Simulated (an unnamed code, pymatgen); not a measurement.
## Powder indexing, worked

Radiation: neutrons of λ = 1.5402 Å (absorption by In left out). One phase. It contains Sb, In and N.

Simulated with pymatgen: kinematic powder neutron diffraction, constant wavelength, bound coherent scattering lengths of natural elements, Lorentz factor 1/(sin² θ cos θ), nuclear scattering alone; isotropic B of 1.23 Å² (Sb), 0.9 Å² (In) and 1.48 Å² (N). Listed are lines of intensity 0.1 or more between 10° and 65°.

```csv
2θ (°),I
19.762,14.3
29.832,4.4
31.384,1.0
31.787,1.4
32.968,48.6
34.858,97.9
37.363,53.1
40.144,6.6
43.848,100.0
47.675,1.9
50.809,7.0
51.821,20.1
55.869,65.1
56.252,36.6
56.882,21.2
59.854,9.0
60.948,10.0
61.969,17.0
64.623,6.2
```

Q: What are the crystal system, the lattice parameters and the possible space groups?

The lines index on hexagonal axes, where 1/d² = 4(h² + hk + k²)/(3a²) + l²/c². Least squares over the listed lines gives 4/(3a²) = 0.123347 and 1/c² = 0.003103 Å⁻².

| 2θ (°) | 1/d² obs | hkl | 1/d² calc |
| --- | --- | --- | --- |
| 19.762 | 0.04965 | 004 | 0.04965 |
| 29.832 | 0.11172 | 006 | 0.11172 |
| 31.384 | 0.12335 | 100 | 0.12335 |
| 31.787 | 0.12645 | 101 | 0.12645 |
| 32.968 | 0.13576 | 102 | 0.13576 |
| 34.858 | 0.15128 | 103 | 0.15128 |
| 37.363 | 0.17300 | 104 | 0.17300 |
| 40.144 | 0.19861 | 008 | 0.19861 |
| 43.848 | 0.23507 | 106 | 0.23507 |
| 47.675 | 0.27541 | 107 | 0.27541 |
| 50.809 | 0.31034 | 0 0 10 | 0.31033 |
| 51.821 | 0.32196 | 108 | 0.32196 |
| 55.869 | 0.37004 | 110 | 0.37004 |
| 56.252 | 0.37472 | 109 | 0.37472 |
| 56.882 | 0.38246 | 112 | 0.38246 |
| 59.854 | 0.41969 | 114 | 0.41970 |
| 60.948 | 0.43368 | 1 0 10 | 0.43368 |
| 61.969 | 0.44688 | 0 0 12 | 0.44688 |
| 64.623 | 0.48177 | 116 | 0.48176 |

Cell: a = 3.2878 Å, c = 17.9508 Å; volume 168.0 Å³.

In the true structure no condition holds for general hkl: the lattice is primitive. Further conditions: hhl: l=2n (conditions on zones mark glide planes, those on rows screw axes). Absences alone leave P31c, P-31c, P6_3mc, P-62c and P6_3/mmc; intensities must choose among them.

The lines alone don't give the cell's content. In the model, 2 formula units of InSb2N fill the cell, 21.0 Å³ a site, density 7.36 g/cm³.

Structure used (InSb2N, P6_3/mmc (no. 194)):

| site | atom | x | y | z |
| --- | --- | --- | --- | --- |
| 4f | Sb | 2/3 | 1/3 | 0.5870 |
| 2d | In | 1/3 | 2/3 | 3/4 |
| 2a | N | 0 | 0 | 1/2 |

The structure is made up (other elements in a known structure type) and was relaxed with DFT (r2SCAN) in that symmetry; it need not be stable.

Measured cost of the runs behind these results (InSb2N), all on 4 threads of Intel Xeon 6975P-C (Granite Rapids), shared host:

| program | run | level | atoms | k-mesh | cutoff | wall time |
| --- | --- | --- | --- | --- | --- | --- |
| pymatgen | neutron powder pattern | – | – | – | – | 2 s |
| unnamed code | cell relaxation | r2SCAN | 8 | 9×9×2 | 500 eV | 59 s |

[Logs are printed without paths, hosts, clocks, repeated set-up lines and the standing remarks that a program may print on its own settings, such as how far it seeks lower states.]

[A formula made up here can match a known compound.]
